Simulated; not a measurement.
# Calculated records

## C (Fd-3m):NVH (0), core-level shifts

The cell holds 64 atoms: 62 C, 1 N and 1 H. Its edges and angles: a = 7.120 Å, b = 7.120 Å, c = 7.120 Å, α = 90.0°, β = 90.0°, γ = 90.0°. It derives from C (space group Fd-3m). Nearest the centre at fractional (0.438, 0.438, 0.562): N16 at 0.92 Å, H64 at 1.10 Å, C12 at 1.94 Å, C27 at 1.94 Å, C42 at 1.94 Å, C23 at 2.04 Å, C38 at 2.07 Å, C60 at 2.07 Å.

| Property | Result |
| --- | --- |
| method | plane-wave PAW DFT, r2SCAN; core-level binding energies by total-energy differences with a full core hole, atom by atom |
| program | unnamed code |
| settings | cutoff 500 eV, 1×1×1 k-mesh, smearing width 0.01 eV, host energy dense -251.556 eV/atom, host miss at planned k 0.0976385 eV/atom, planned k 1x1x1 Gamma-centred, labelled C_a: 0, N_b: 15, C_c: 11, C_d: 22, C_e: 33, C_f: 43, distances C_a: 5.399, N_b: 0.924, C_c: 1.936, C_d: 2.043, C_e: 2.573, C_f: 2.633 Å, PAW set soft 2, cell from the host's, relaxed in a run of its own |
| cost | 1 run, 12 min in all on 4 threads of Arm Neoverse N1, shared host (the runs of this entry) |
| notes | One k-point samples the zone, so gaps and level spacings can miss the band edges. Keep in mind: sampling at the zone centre alone can move energies of charged and open-shell states by tenths of an eV or more in cells of this size; the images are only 7.1 Å apart; r2SCAN makes the gap too small and tends to spread out bound carriers. |
| shift of C 1s on C23, 2.0 Å from the centre | -1.41 eV |
| shift of C 1s on C12, 1.9 Å from the centre | +0.56 eV |
| shift of C 1s on C44, 2.6 Å from the centre | -0.29 eV |
| shift of C 1s on C34, 2.6 Å from the centre | -0.02 eV |

The largest shift is -1.41 eV, on C23: a lower binding energy, as for an atom that has gained charge or whose hole is screened by the defect's electrons. Total-energy differences hold the final-state screening. The far atom is only some ångströms off, so it stands for the bulk roughly; holes see their images.

[Hosts, paths, dates, database ids (printed as entryN), source tags and the programs' standing remarks are cut or masked in the printed files.]
